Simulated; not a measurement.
**λ, α²F and ρ(T) of YZr in the Bh ordering**

Wanted: the electron–phonon coupling λ, α²F(ω) and the phonon-limited resistivity of YZr in the Bh ordering, on meshes from cheap to dear.

Program: an electronic-structure code. Level of theory: DFT PBEsol, scalar-relativistic, plane waves, PAW. Results are calculated unless marked as measured.

The structure was built from a prototype and need not be the compound's stable phase.

**1. Set-up**

The structure is hexagonal, space group P-6m2 (No. 187). Conventional cell: a = 3.415 Å, b = 3.415 Å, c = 5.577 Å, α = 90.00°, β = 90.00°, γ = 120.00°. Y has 6 Y at 3.42 Å and 6 Zr at 3.42 Å nearest. Nearest to Zr lie 6 Zr at 3.42 Å and 6 Y at 3.42 Å. Farther neighbours are not listed.

Coordinates:

```cif
data_structure
_symmetry_space_group_name_H-M 'P 1'
_symmetry_Int_Tables_number 1
_cell_length_a 3.4150
_cell_length_b 3.4150
_cell_length_c 5.5767
_cell_angle_alpha 90.000
_cell_angle_beta 90.000
_cell_angle_gamma 120.000
_cell_volume 56.32
loop_
_atom_site_label
_atom_site_type_symbol
_atom_site_fract_x
_atom_site_fract_y
_atom_site_fract_z
_atom_site_occupancy
Y1 Y 0.33333 0.66667 0.25000 1
Zr2 Zr 0.66667 0.33333 0.75000 1
```

**2. Relaxation**

Lattice constant and positions set the bands and the force constants, so the cell is relaxed first.

Input file input.yaml:

```yaml
crystal:
  lattice:
    - [3.41501, 0.0, 0.0]
    - [-1.70751, 2.95749, 0.0]
    - [0.0, 0.0, 5.57671]
  atoms:
    - { symbol: "Y", position: [0.33333333, 0.66666667, 0.25] }
    - { symbol: Zr, position: [0.66666667, 0.33333333, 0.75] }
kpoints:
  mp_grid: { grid: [12, 12, 6] }
hamiltonian:
  xc: pbesol
scf:
  occupations: { method: gaussian, width: 0.1 }
output:
  forces: true
  stress: true
  eigenvalues: true
relax:
  adjacent_minimum: "off"
  f_tol: 0.005
  max_steps: 80
  cell: { stress_tol: 0.05 }
```

Command:

```sh
$ dft run input.yaml --threads 4 --pin off --max-ram 8192MiB --backend cpu --events-out ev --progress --plain --runs-dir out
```

Numbers of over 12 decimals in the logs are rounded to 6 here.

The log of the run:

```text
Engine: dft, aarch64-unknown-linux-gnu
Pseudopotentials: kind: paw
Pseudopotential: Y, paw, valence charge 11, recommended cutoff 420 eV (normal), Y.paw
Pseudopotential: Zr, paw, valence charge 12, recommended cutoff 420 eV (normal), Zr.paw
Functional definition: PBEsol
  exchange = pbesol_x
  correlation = pbesol_c
Crystal: 2 atoms, lattice volume = 56.324 Å³
Basis set: ecut = 420 eV, 1099 PW (Γ), exchange–correlation on 48×48×80 points (8 copies of the dense FFT grid, shifted against one another)
Bands: 16, of which v1, the nominal top of the filled ones, is band 12 counted from 1 (11 counted from 0)
Symmetry: 12 space group operations
Space group: P-6m2 (ITA 187), of the structure as read, at distance tolerance 3.8e-5 Å
k-points: 76 of 864 (time reversal used)
Non-local potential: Y, projectors of the file, l = 0: 3, l = 1: 2, l = 2: 2, l = 3: 1
Non-local potential: Zr, projectors of the file, l = 0: 3, l = 1: 2, l = 2: 2, l = 3: 2
PAW form: soft (Blöchl's): semilocal exchange-correlation on the pseudo side does not see the compensation charge
PAW frozen core: Y, regenerated for the run's functional, and the local potential with it (the file was generated under x = pbe(κ = 0.804, μ = 0.219515), c = pbe(β = 0.066725))
PAW frozen core: Zr, regenerated for the run's functional, and the local potential with it (the file was generated under x = pbe(κ = 0.804, μ = 0.219515), c = pbe(β = 0.066725))
PAW one-centre angular grid: Y, 590 points (default); XC on 64 Gauss nodes
PAW one-centre angular grid: Zr, 590 points (default); XC on 64 Gauss nodes
Initial density: superposition of atomic densities (neutral atoms: chi_scale 0, normalization atom), corrected by the library's trained network
Initial wavefunctions: pseudopotential atomic-orbital guess
Functional: x = pbesol(κ = 0.804, μ = 0.123457), c = pbesol(β = 0.046)
SCF iter   1: F=—  HF=-7923.406962 eV  |F-HF|=—  |Δ(HF+E_count)|=         —  Δρ=3.38e-3  dr2=4.44e-3  ethr=1.77e-3  ⟨swp⟩=4.7  Hψ=5156  notcnv=0
preconditioner: auto → Kerker (q_TF=auto, 2.350 Å⁻¹)  [metal: Δε(μ)=0.009 eV  Ē_g=2.919 eV  σ=0.100 eV  W_gap=0.05  n_scr=10 (ndim 8)  ℏωp=13.1 eV  f_vac=0.000  D(μ)=3.53/eV (n_scr^D=34)]
SCF iter   2: F=—  HF=-7923.406153 eV  |F-HF|=—  |Δ(HF+E_count)|=   8.09e-4  Δρ=1.99e-3  dr2=1.59e-3  ethr=1.93e-5  ⟨swp⟩=2.5  Hψ=2372  notcnv=0
SCF iter   3: F=—  HF=-7923.405958 eV  |F-HF|=—  |Δ(HF+E_count)|=   1.95e-4  Δρ=3.86e-4  dr2=1.65e-4  ethr=6.90e-6  ⟨swp⟩=1.1  Hψ=1215  notcnv=0
SCF iter   4: F=—  HF=-7923.405929 eV  |F-HF|=—  |Δ(HF+E_count)|=   2.89e-5  Δρ=1.48e-4  dr2=8.32e-6  ethr=7.17e-7  ⟨swp⟩=1.9  Hψ=1334  notcnv=0
SCF iter   5: F=—  HF=-7923.405924 eV  |F-HF|=—  |Δ(HF+E_count)|=   5.33e-6  Δρ=2.68e-5  dr2=3.76e-7  ethr=3.62e-8  ⟨swp⟩=2.6  Hψ=2074  notcnv=0
SCF iter   6: F=—  HF=-7923.405924 eV  |F-HF|=—  |Δ(HF+E_count)|=   2.35e-8  Δρ=1.15e-5  dr2=1.07e-7  ethr=4.35e-10  ⟨swp⟩=5.0  Hψ=4895  notcnv=0
SCF iter   7: F=-7923.405924 eV  HF=-7923.405924 eV  |F-HF|=3.69e-10  |Δ(HF+E_count)|=   1.67e-8  Δρ=1.11e-6  dr2=9.67e-10  ethr=4.35e-10  ⟨swp⟩=4.0  Hψ=4098  notcnv=0
SCF 1 converged in 7 iterations: F = -7923.405924 eV  dr2 = 9.67e-10
  greatest PAW one-centre occupation: 0.997 electrons in one spin orbital (limit 2), on the Zr atom at site 1 (counted from 0), in its partial waves of l = 0
relax step   1: F+E_penalty+E_count = -7923.40592370 eV  Δ(F+E_penalty+E_count) = +0.000e0 eV  max|allowed force component| = 1.619e-17 eV/Å  Δτ_max = 0.0000 Å  P = -4.582 GPa  Ω = 56.324 Å³  (7 SCF iters, dr2 threshold 1.00e-7 eV, accepted)
Crystal: 2 atoms, lattice volume = 50.943 Å³
Basis set: ecut = 420 eV, 989 PW (Γ), exchange–correlation on 48×48×80 points (8 copies of the dense FFT grid, shifted against one another)
Initial density: handed on by an earlier stage of this run
Initial wavefunctions: those handed on with the density
iter 1 solved again at ethr=2.36e-5 eV; its pass at ethr=3.10e-3 eV (dr2=5.44e-3 eV) is discarded
SCF iter   1: F=—  HF=-7923.474209 eV  |F-HF|=—  |Δ(HF+E_count)|=         —  Δρ=2.25e-3  dr2=5.48e-3  ethr=2.36e-5  ⟨swp⟩=2.7  Hψ=8726  notcnv=0
preconditioner: auto → Kerker (q_TF=auto, 2.390 Å⁻¹)  [metal: Δε(μ)=0.005 eV  Ē_g=3.147 eV  σ=0.100 eV  W_gap=0.03  n_scr=10 (ndim 8)  ℏωp=13.8 eV  f_vac=0.000  D(μ)=3.45/eV (n_scr^D=34)]
SCF iter   2: F=—  HF=-7923.473621 eV  |F-HF|=—  |Δ(HF+E_count)|=   5.87e-4  Δρ=1.02e-3  dr2=3.75e-4  ethr=2.36e-5  ⟨swp⟩=1.8  Hψ=1308  notcnv=0
SCF iter   3: F=—  HF=-7923.473628 eV  |F-HF|=—  |Δ(HF+E_count)|=   6.87e-6  Δρ=4.20e-4  dr2=6.73e-5  ethr=1.63e-6  ⟨swp⟩=2.0  Hψ=1850  notcnv=0
SCF iter   4: F=—  HF=-7923.473634 eV  |F-HF|=—  |Δ(HF+E_count)|=   6.08e-6  Δρ=6.44e-5  dr2=2.67e-6  ethr=2.92e-7  ⟨swp⟩=2.1  Hψ=2010  notcnv=0
SCF iter   5: F=-7923.473634 eV  HF=-7923.473634 eV  |F-HF|=9.14e-8  |Δ(HF+E_count)|=   3.89e-7  Δρ=1.38e-5  dr2=1.39e-7  ethr=8.70e-10  ⟨swp⟩=2.9  Hψ=4743  notcnv=0
SCF 2 converged in 5 iterations: F = -7923.473634 eV  dr2 = 1.39e-7
relax step   2: F+E_penalty+E_count = -7923.47363377 eV  Δ(F+E_penalty+E_count) = -6.771e-2 eV  max|allowed force component| = 1.850e-17 eV/Å  Δτ_max = 0.0000 Å  P = +1.428 GPa  Ω = 50.943 Å³  energy of the carried Pulay correction = +2.106e-4 eV  (5 SCF iters, dr2 threshold 2.00e-7 eV, accepted)
Crystal: 2 atoms, lattice volume = 52.122 Å³
Basis set: ecut = 420 eV, 1013 PW (Γ), exchange–correlation on 48×48×80 points (8 copies of the dense FFT grid, shifted against one another)
iter 1 solved again at ethr=1.89e-6 eV; its pass at ethr=3.10e-3 eV (dr2=4.35e-4 eV) is discarded
SCF iter   1: F=—  HF=-7923.478439 eV  |F-HF|=—  |Δ(HF+E_count)|=         —  Δρ=5.57e-4  dr2=4.67e-4  ethr=1.89e-6  ⟨swp⟩=1.1  Hψ=7933  notcnv=0
preconditioner: auto → Kerker (q_TF=auto, 2.381 Å⁻¹)  [metal: Δε(μ)=0.012 eV  Ē_g=3.088 eV  σ=0.100 eV  W_gap=0.07  n_scr=10 (ndim 8)  ℏωp=13.6 eV  f_vac=0.000  D(μ)=3.46/eV (n_scr^D=34)]
SCF iter   2: F=—  HF=-7923.478389 eV  |F-HF|=—  |Δ(HF+E_count)|=   4.94e-5  Δρ=2.33e-4  dr2=2.44e-5  ethr=1.89e-6  ⟨swp⟩=1.6  Hψ=1266  notcnv=0
SCF iter   3: F=—  HF=-7923.478392 eV  |F-HF|=—  |Δ(HF+E_count)|=   2.90e-6  Δρ=9.08e-5  dr2=2.76e-6  ethr=1.06e-7  ⟨swp⟩=2.0  Hψ=1981  notcnv=0
SCF iter   4: F=-7923.478393 eV  HF=-7923.478393 eV  |F-HF|=3.27e-8  |Δ(HF+E_count)|=   7.24e-7  Δρ=1.34e-5  dr2=1.05e-7  ethr=8.70e-10  ⟨swp⟩=3.0  Hψ=4952  notcnv=0
SCF 3 converged in 4 iterations: F = -7923.478393 eV  dr2 = 1.05e-7
relax step   3: F+E_penalty+E_count = -7923.47839299 eV  Δ(F+E_penalty+E_count) = -4.759e-3 eV  max|allowed force component| = 5.782e-17 eV/Å  Δτ_max = 0.0000 Å  P = -0.089 GPa  Ω = 52.122 Å³  energy of the carried Pulay correction = +1.626e-4 eV  (4 SCF iters, dr2 threshold 2.00e-7 eV, accepted)
[...]
relax step   4: F+E_penalty+E_count = -7923.47851179 eV  Δ(F+E_penalty+E_count) = -1.188e-4 eV  max|allowed force component| = 5.551e-17 eV/Å  Δτ_max = 0.0000 Å  P = +0.001 GPa  Ω = 52.062 Å³  energy of the carried Pulay correction = +1.650e-4 eV  (4 SCF iters, dr2 threshold 1.93e-7 eV, accepted)
[...]
relax step   5: F+E_penalty+E_count = -7923.47852822 eV  Δ(F+E_penalty+E_count) = -1.642e-5 eV  max|allowed force component| = 7.864e-17 eV/Å  Δτ_max = 0.0000 Å  P = +0.006 GPa  Ω = 52.067 Å³  energy of the carried Pulay correction = +1.648e-4 eV  (4 SCF iters, dr2 threshold 1.13e-8 eV, accepted)
Basis set: ecut = 420 eV, 1013 PW (Γ), exchange–correlation on 48×48×72 points (8 copies of the dense FFT grid, shifted against one another)
Initial wavefunctions: pseudopotential atomic-orbital guess (no wavefunctions were taken with the density)
iter 1 solved again at ethr=1.39e-7 eV; its pass at ethr=3.10e-3 eV (dr2=3.21e-5 eV) is discarded
SCF iter   1: F=—  HF=-7923.478357 eV  |F-HF|=—  |Δ(HF+E_count)|=         —  Δρ=4.12e-5  dr2=9.96e-8  ethr=1.39e-7  ⟨swp⟩=3.4  Hψ=9083  notcnv=0
SCF iter   2: F=—  HF=-7923.478367 eV  |F-HF|=—  |Δ(HF+E_count)|=   9.60e-6  Δρ=2.16e-5  dr2=2.69e-8  ethr=4.33e-10  ⟨swp⟩=1.8  Hψ=1567  notcnv=0
SCF iter   3: F=—  HF=-7923.478367 eV  |F-HF|=—  |Δ(HF+E_count)|=   3.23e-8  Δρ=9.35e-7  dr2=9.85e-10  ethr=1.17e-10  ⟨swp⟩=2.3  Hψ=2018  notcnv=0
SCF iter   4: F=—  HF=-7923.478367 eV  |F-HF|=—  |Δ(HF+E_count)|=  4.00e-11  Δρ=2.80e-7  dr2=2.11e-11  ethr=4.28e-12  ⟨swp⟩=1.8  Hψ=1321  notcnv=0
SCF iter   5: F=-7923.478367 eV  HF=-7923.478367 eV  |F-HF|=0.00e0  |Δ(HF+E_count)|=  1.27e-11  Δρ=9.14e-8  dr2=3.75e-12  ethr=1.00e-12  ⟨swp⟩=5.0  Hψ=4404  notcnv=0
SCF 6 converged in 5 iterations: F = -7923.478367 eV  dr2 = 3.75e-12
relax step   6: F+E_penalty+E_count = -7923.47836675 eV  Δ(F+E_penalty+E_count) = +1.615e-4 eV  max|allowed force component| = 7.633e-17 eV/Å  Δτ_max = 0.0000 Å  P = +0.005 GPa  Ω = 52.067 Å³  stress off target by 7.00e-3 GPa  SCF on the basis re-selected at this cell (its energy is not comparable with the rows above)  (5 SCF iters)
basis re-selected at this cell: Δ(F+E_penalty+E_count) = +1.615e-4 eV, ΔP = -0.000 GPa vs the last step (what re-selecting the basis moved, of the pressure what is left beyond the Pulay correction that the steps carried, after the strain that the cell walked since its last selection, with what the two solves' SCF thresholds leave and, on support functions, any second-order correction that the steps lacked; it is no measure of the basis error at this ecutwfc). The dense FFT grid was sized anew with the basis: this SCF ran on 24×24×36 points, the steps before it on 24×24×40, so part of this shift can come from that change (see relax.cell in the input reference). [rest of the remark cut]
SCF converged after 5 iterations
Free energy (F): -7923.478367 eV
Harris-Foulkes:  -7923.478367 eV  (|F-HF|=0.00e0)
Internal energy: -7923.460951 eV  (E = F + TS)
E sigma→0 (E₀):  -7923.469659 eV
Entropy (-TS):   -0.017416 eV (-8.708 meV/atom)
Fermi energy:    12.013913 eV
--- Per-component energies (eV) ---
  E_band       = -206.346759
  E_kinetic    = 638.601970
  E_local      = -1213.734380  (includes V_loc(G=0)·N_el)
  E_nonlocal   = 134.597225
  E_hartree    = 379.627909
  E_xc         = -332.040709
  E_vxc        = -388.356345  (∫ρ·V_xc dr)
  E_paw        = -5673.857600  (= ΣΔE_a)
  E_vpaw       = -136.711082  (= ΣTr[D̂ρ^β])
  E_aug_tail   = 0.000026  (compensation charges beyond the density's cutoff)
  E_ewald      = -1856.969886
  E_core_change = 0.314493  (= ΣΔE_core)
  E_smearing   = -0.017416  (= −TS)
  E_closure    = 0.000000  (closes the sum)
  Σ components = -7923.478367   (vs F -7923.478367, Δ=0.00e0)
--- Forces (eV/Å), atoms counted from 1 ---
  atom   1  Y      0.00000000    -0.00000000     0.00000000
  atom   2  Zr     0.00000000     0.00000000     0.00000000
  max |Σ_I F_I| component: 5.55e-17 eV/Å
--- Stress (GPa, compression-positive) ---
        0.006998      -0.000000       0.000000
       -0.000000       0.006998       0.000000
        0.000000       0.000000       0.002497
  P = ⅓ Tr σ = 0.0055 GPa (0.055 kbar)
--- Band table (eV; the first three rows and the last of 76) ---
  k-point 0: bands = [... 8 lower, 6.9364, 9.6296, 13.2236, 13.2236, 13.4058, 13.7057, 14.5061, 14.5061]
  k-point 1: bands = [... 8 lower, 7.1540, 9.5821, 13.0056, 13.1567, 13.1567, 13.6106, 14.1170, 14.1170]
  k-point 2: bands = [... 8 lower, 7.7532, 9.2903, 12.4604, 13.0770, 13.0770, 13.2740, 13.7806, 13.7806]
  k-point 75: bands = [... 8 lower, 11.1661, 11.2125, 11.2321, 11.3643, 12.1642, 12.7767, 14.6560, 14.6745]
--- Relaxed structure (5 steps of the walk, 5 accepted, 1 SCFs on fresh bases) ---
  F+E_penalty+E_count = -7923.47836675 eV   max|allowed force component| = 7.633e-17 eV/Å   (the final SCF, on the basis selected at the relaxed cell)
  cell:  # Å, volume = 52.0671 Å³
    - [3.357382, 2.8380350867398543e-6, 0.0]
    - [-1.678693, 2.907576, 0.0]
    - [0.0, 0.0, 5.333730]
  atoms:
    - { symbol: Y, position: [0.333333, 0.666667, 0.250000] }
    - { symbol: Zr, position: [0.666667, 0.333333, 0.750000] }
```

Run time: 9.6 s. Hardware: 4 threads of Arm Neoverse V1, shared host; peak memory 0.45 GiB.

The steps of the relaxation:

```csv
step,energy less that of the first step (eV),largest force component (eV/Å),pressure (GPa),volume (Å³)
1,0.0000,0.0000,-4.58,56.32
2,-0.0677,0.0000,1.43,50.94
3,-0.0725,0.0000,-0.09,52.12
4,-0.0726,0.0000,0.00,52.06
5,-0.0726,0.0000,0.01,52.07
6*,-0.0724,0.0000,0.01,52.07
```

Relaxation steps marked * repeat the geometry before them on a plane-wave basis chosen anew for their cell, so energy and pressure can jump there.

Forces are held to the 12 operations that the run works with; a distortion that breaks them can't arise in this run.

```csv
"conventional cell, symmetrised",before,after,change
a (Å),3.415,3.357,-1.7 %
b (Å),3.415,3.357,-1.7 %
c (Å),5.577,5.334,-4.4 %
volume (Å³/atom),28.16,26.03,-7.6 %
```

The relaxed structure:

```xyz
2
Lattice="3.3574 0.0000 0.0000 -1.6787 2.9076 0.0000 0.0000 0.0000 5.3337" Properties=species:S:1:pos:R:3 pbc="T T T"
Y     0.0000    1.9384    1.3334
Zr    1.6787    0.9692    4.0003
```

This step gave:

```
pressure          : 0.005498 GPa
volume per atom   : 26.03 Å³
metallic on mesh  : yes
gap on the k-mesh : 0 eV
```

The largest force is now zero by symmetry and the largest stress component 0.0070 GPa.

[end of part 1 of 5]

[Logs are printed without paths, hosts, clocks, repeated set-up lines and the standing remarks that a program may print on its own settings, such as how far it seeks lower states.]

[Hosts, paths, dates, database ids (printed as entryN), source tags and the programs' standing remarks are cut or masked in the printed files.]
